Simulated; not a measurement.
# What MgSnO3 in I4/mcm, a phase reached by a soft mode distorts into, part 2 of 2

Wanted: the energy along a soft mode of MgSnO3 in I4/mcm, a phase reached by a soft mode and the structure at the end.

DFT PBEsol, scalar-relativistic, plane waves, PAW; PAW set soft_1.

So far. Step 5 (Energy along the mode, all amplitudes (two of the runs …): The lowest of the steps tried is the last one, at 0.6 Å, 162 meV/atom below the parent; the bottom of the well need not coincide with a step. Step 7 (The new phase in its own primitive cell): The largest force component left is 0.55 meV/Å and the pressure is -0.003 GPa, within the tolerances set. The cell now holds 11.42 Å³/atom.

The structure was built from a prototype and need not be the compound's stable phase.

## (8) Modes of the new phase

A relaxed structure may still be a saddle point, so its zone-centre modes are computed. The response to a homogeneous field gives the Born charges and the dielectric tensor.

File input.yaml:

```yaml
crystal:
  lattice:
    - [-2.7916304027, 3.9152252156, 2.6116801653]
    - [2.7916304027, -3.9152252156, 2.6116801653]
    - [2.7916304027, 3.9152252156, -2.6116801653]
  atoms:
    - { symbol: Mg, position: [0.7009103615, 0.4509103615, 0.25] }
    - { symbol: Mg, position: [0.2990896385, 0.5490896385, 0.75] }
    - { symbol: Sn, position: [0.0, 0.0, 0.0] }
    - { symbol: Sn, position: [0.5, 0.0, 0.5] }
    - { symbol: O, position: [0.6621441773, 0.0, 0.1621441773] }
    - { symbol: O, position: [0.3378558227, 0.0, 0.8378558227] }
    - { symbol: O, position: [0.6621441773, 0.5, 0.6621441773] }
    - { symbol: O, position: [0.3378558227, 0.5, 0.3378558227] }
    - { symbol: O, position: [0.0851161051, 0.8351161051, 0.25] }
    - { symbol: O, position: [0.9148838949, 0.1648838949, 0.75] }
kpoints:
  mp_grid: { grid: [6, 6, 6] }
hamiltonian:
  xc: pbesol
  pseudopotentials: { kind: paw, paw: { folder: soft_1 }, xc_functional: pbe }
scf:
  occupations: { method: fixed }
output:
  eigenvalues: true
phonons:
  method: dfpt
  dielectric: true
  rigid_motions: translations
```

Command:

```bash
> dft run input.yaml --threads 8 --pin off --max-ram 16384MiB --backend cpu --events-out ev --progress --plain --runs-dir out
```

Elapsed: 14 min, on 8 threads of Arm Neoverse V2, shared host; peak memory 3 GiB; 34 min of CPU time.

Numbers from this step:

```yaml
sum_rule_residual_before_enforcement: 3.36e-4 eV/Å²
miss_of_the_charge_sum_rule: 0.05251 e
estimated_error_of_the_dielectric_tensor: 0.02138
estimated_error_of_the_born_charges: 0.04012 e
point_group: mmm
highest_optical_mode_at_the_zone_centre_no_lo_to_term: 716.5 cm⁻¹
lowest_optical_zone_centre_mode: -41.42 cm⁻¹
mean_high_frequency_dielectric_constant: 4.250
largest_born_charge_third_of_the_trace: 4.131 e
top_of_the_zone_centre_spectrum_with_the_field: 771.8 cm⁻¹
```

Without the LO-TO term. Patterns of degenerate modes are one choice out of their space. The modes at Γ (shares of kinetic energy by element, %) (negative means imaginary):

```
mode  frequency (cm⁻¹)  symmetry  Mg %  Sn %  O %
   1             -41.4       B1g     0     0  100
   2               0.0  acoustic    13    62   25
   3               0.0  acoustic    13    62   25
   4               0.0  acoustic    13    62   25
   5              87.2       B3u    34     0   66
   6             171.2       B2u    11    72   17
   7             206.4       B2g    85     0   15
   8             210.4       B1u     1    98    1
   9             233.3       B3u    42    27   31
  10             249.3        Au     0    75   25
  11             262.5       B3g    98     0    2
  12             277.3       B3u    11     4   85
  13             290.5       B1u    38    32   29
  14             296.7       B2u    74     4   22
  15             309.5        Ag    79     0   21
  16             333.4       B2g    15     0   85
  17             348.3       B1u    30     0   70
  18             351.1        Au     0    25   75
  19             357.0       B2u     3    60   37
  20             382.0       B3g     0     0  100
  21             415.9       B3g     2     0   98
  22             457.4        Ag    16     0   84
  23             474.0       B1u    17     2   81
  24             483.0       B2g     0     0  100
  25             496.3       B2u     0     2   98
  26             528.4        Ag     5     0   95
  27             530.4       B1g     0     0  100
  28             646.2       B3u     0     7   93
  29             701.8       B1u     0     5   95
  30             716.5       B3g     0     0  100
```

Displacements in mode 1 (-41.4 cm⁻¹), the largest set to 1:
```
Mg1  0.00  0.00  0.00
Mg2  0.00  0.00  0.00
Sn3  0.00  0.00  0.00
Sn4  0.00  0.00  0.00
O5  -1.00  0.00 -0.98
O6   1.00  0.00  0.98
O7  -1.00  0.00  0.98
O8   1.00  0.00 -0.98
O9   0.00  0.00  0.00
O10  0.00  0.00  0.00
```

Displacements in mode 5 (87.2 cm⁻¹), the largest set to 1:
```
Mg1 -0.60  0.00  0.00
Mg2 -0.60  0.00  0.00
Sn3  0.02  0.00  0.00
Sn4  0.02  0.00  0.00
O5  -0.10  0.00 -0.16
O6  -0.10  0.00 -0.16
O7  -0.10  0.00  0.16
O8  -0.10  0.00  0.16
O9   1.00  0.00  0.00
O10  1.00  0.00  0.00
```

Optical modes at the zone centre, without and with the macroscopic field of the longitudinal modes; each column is sorted by frequency, so a row need not hold one and the same mode. Modes with and without the field, by row:

```
rank among optical modes  no field (cm⁻¹)  q along (1, 0, 0) (cm⁻¹)  q along (0, 1, 0) (cm⁻¹)  q along (0, 0, 1) (cm⁻¹)
                       1            -41.4                     -41.4                     -41.4                     -41.4
                       2             87.2                     153.9                      87.2                      87.2
                       3            171.2                     171.2                     190.3                     171.2
                       4            206.4                     206.4                     206.4                     206.4
                       5            210.4                     210.4                     210.4                     210.4
                       6            233.3                     234.8                     233.3                     233.3
                       7            249.3                     249.3                     249.3                     249.3
                       8            262.5                     262.5                     262.5                     262.5
                       9            277.3                     290.5                     277.3                     277.3
                      10            290.5                     296.7                     290.5                     296.2
                      11            296.7                     309.5                     309.5                     296.7
                      12            309.5                     333.4                     331.3                     309.5
                      13            333.4                     348.3                     333.4                     333.4
                      14            348.3                     351.1                     348.3                     351.1
                      15            351.1                       357                     351.1                       357
                      16              357                       382                       382                       382
                      17              382                     401.2                     415.9                     386.6
                      18            415.9                     415.9                     457.4                     415.9
                      19            457.4                     457.4                     465.2                     457.4
                      20              474                       474                       474                       483
                      21              483                       483                       483                     496.3
                      22            496.3                     496.3                     528.4                     528.4
                      23            528.4                     528.4                     530.4                     530.4
                      24            530.4                     530.4                     609.1                     578.1
                      25            646.2                     701.8                     646.2                     646.2
                      26            701.8                     716.5                     701.8                     716.5
                      27            716.5                     759.1                     716.5                     771.8
```

Born charge (rows field, columns displacement) (e), principal values of the symmetric part by kind of site:

```
atom  atoms with these values    low  middle   high   mean
 Mg1                        2   2.10    2.19   2.26   2.18
 Sn3                        2   3.98    4.13   4.28   4.13
  O5                        4  -2.87   -1.80  -1.66  -2.11
  O9                        2  -2.78   -1.98  -1.53  -2.09
```

In full for O5:

```
-2.43  0.00  0.59
 0.00 -1.80  0.00
 0.57  0.00 -2.10
```

High-frequency dielectric tensor:

```
4.26 0.00 0.00
0.00 4.36 0.00
0.00 0.00 4.13
```

Transverse modes; imaginary modes are left out. Infrared lines, with heights relative to the strongest:

```
position (cm⁻¹)  label  relative intensity
             87    B3u                  44
            171    B2u                  25
            206    B2g                 0.0
            210    B1u                 0.0
            233    B3u                 2.8
            249     Au                 0.0
            262    B3g                 0.0
            277    B3u                  80
            290    B1u                  11
            297    B2u                 100
            310     Ag                 0.0
            333    B2g                 0.0
            348    B1u                  57
            351     Au                 0.0
            357    B2u                  68
            382    B3g                 0.0
            416    B3g                 0.0
            457     Ag                 0.0
            474    B1u                  91
            483    B2g                 0.0
            496    B2u                  23
            528     Ag                 0.0
            530    B1g                 0.0
            646    B3u                 100
            702    B1u                  47
            717    B3g                 0.0
```

Before it was imposed, the acoustic sum rule was missed by 3.4e-4 eV/Å² and the charge sum rule by 0.053 e. The charge miss is large and points to the mesh or the basis. The lowest optical mode is imaginary, 41.4i cm⁻¹, so the energy falls along it.

## (9) The phases reached

The phases reached along the modes that were followed are set side by side.

Energies are those of the first relaxation, on the mesh of the frozen mode; space group, volume and gap are those of the last relaxation. Phases, by row:

```
          mode frozen in  space group  energy from parent (meV/atom)  volume (Å³/atom)  gap on mesh (eV)  lowest zone-centre optical mode (cm⁻¹)  largest shift (Å)
                  parent       I4/mcm                              0             11.84              1.61                                       –                  –
q = (0, 0, 0), 288i cm⁻¹         R-3c                         -238.1             11.51             2.208                                  -211.1              0.726
q = (0, 0, 0), 288i cm⁻¹         Imma                         -222.5             11.42             1.377                                   -41.4              0.688
```

## (10) Outcome

```json
{"unstable mode of the parent": "q = (0, 0, 0), 288i cm⁻¹", "depth at the lowest point sampled": "162 meV/atom", "largest atomic shift at that point": "0.6 Å", "space group reached (within 0.01 Å)": "Imma", "energy gained over the parent (first relaxation, on the mesh of the frozen mode)": "223 meV/atom", "volume per atom, phase reached": "11.4 Å³", "gap on the k-mesh, phase reached": "1.38 eV", "lowest optical zone-centre mode, phase reached": "-41.4 cm⁻¹", "highest optical mode at the zone centre (no LO-TO term), phase reached": "717 cm⁻¹"}
```

**Reading.** Along this mode the structure falls into Imma, 223 meV/atom below the parent. At the parent's cell the well is 162.3 meV/atom deep on the steps tried, with its lowest point at a shift of 0.6 Å. That is the last step tried, so the steps alone don't bracket the bottom of the well. Relaxing atoms and cell changes the gain by +60.22 meV/atom against the lowest step (energies at zero smearing). The new phase still has an imaginary mode at the zone centre of its cell, so it is a saddle point on the way to a lower structure. Of the 2 patterns followed to their end from this parent, this one ends 15.6 meV/atom above the lowest, R-3c. Each path keeps the symmetry of its pattern, so a lower phase may lie along a pattern not tried. With the field response the log warns that the k mesh is coarse for the force constants too, so the frequencies may not be converged. Spin-orbit coupling is left out, which can matter for the heavy elements here. The PAW files were made for PBE and serve the other functionals too. The starting cell was built on a prototype and not taken from a measurement, so the phase need not exist.

[Logs are printed without paths, hosts, clocks, repeated set-up lines and the standing remarks that a program may print on its own settings, such as how far it seeks lower states.]

[Hosts, paths, dates, database ids (printed as entryN), source tags and the programs' standing remarks are cut or masked in the printed files.]
